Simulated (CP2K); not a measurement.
Two runs for the C K edge of vinyloxirane. Run A: CP2K XAS_TDP, all-electron GAPW, PBEh(45%), aug-cc-pVDZ, TDA, no relativity. Run B differs in one setting.

First lines with a strength over 0.0015. A:

```csv
atom,energy (eV),states,"strength, one atom"
C1 (bonded to C and 2 H),280.85,1,0.0510
,284.09,1,0.0066
,284.67,1,0.0087
,285.08,1,0.0034
,285.21,1,0.0039
C2 (bonded to 2 C and H),281.20,1,0.0514
,284.27,1,0.0127
,285.37,1,0.0015
,286.65,1,0.0037
,286.93,1,0.0092
"C3 (bonded to 2 C, O and H)",284.54,1,0.0259
,285.55,1,0.0200
,286.04,1,0.0131
,286.39,1,0.0205
,286.68,1,0.0020
"C4 (bonded to C, O and 2 H)",284.34,1,0.0431
,285.45,1,0.0020
,285.55,1,0.0203
,286.03,1,0.0169
,286.55,1,0.0031
```

B:

```csv
atom,energy (eV),states,"strength, one atom"
C1 (bonded to C and 2 H),286.99,1,0.0499
,290.23,1,0.0065
,290.81,1,0.0085
,291.22,1,0.0033
,291.35,1,0.0038
C2 (bonded to 2 C and H),287.22,1,0.0503
,290.29,1,0.0124
,292.67,1,0.0036
,292.95,1,0.0090
,293.40,1,0.0017
"C3 (bonded to 2 C, O and H)",290.60,1,0.0254
,291.61,1,0.0196
,292.11,1,0.0129
,292.45,1,0.0201
,292.74,1,0.0019
"C4 (bonded to C, O and 2 H)",290.56,1,0.0421
,291.67,1,0.0019
,291.77,1,0.0198
,292.24,1,0.0166
,292.76,1,0.0030
```

Which was it: the basis, the functional, scalar relativity switched on, GW2X switched on?

GW2X switched on. GW2X shifts an atom's lines together and keeps their spacings. Against PBEh(45%) in aug-cc-pVDZ, the leading lines move by +6.14 eV (C1, to 286.99), +6.02 eV (C2, to 287.22), +6.06 eV (C3, to 290.60) and +6.22 eV (C4, to 290.56).

Run times and hardware (CP2K, core-level spectrum, PBEh(45%), all-electron, C4H6O, 11 atoms, basis aug-cc-pVDZ): 2 runs, 28 to 67 s each, on 2 threads of Arm Neoverse V2, shared host.

[Banner, clock and machine lines of the logs are left out without a mark of their own.]

[Logs are printed without paths, hosts, clocks, repeated set-up lines and the standing remarks that a program may print on its own settings, such as how far it seeks lower states.]

[Hosts, paths, dates, database ids (printed as entryN), source tags and the programs' standing remarks are cut or masked in the printed files.]
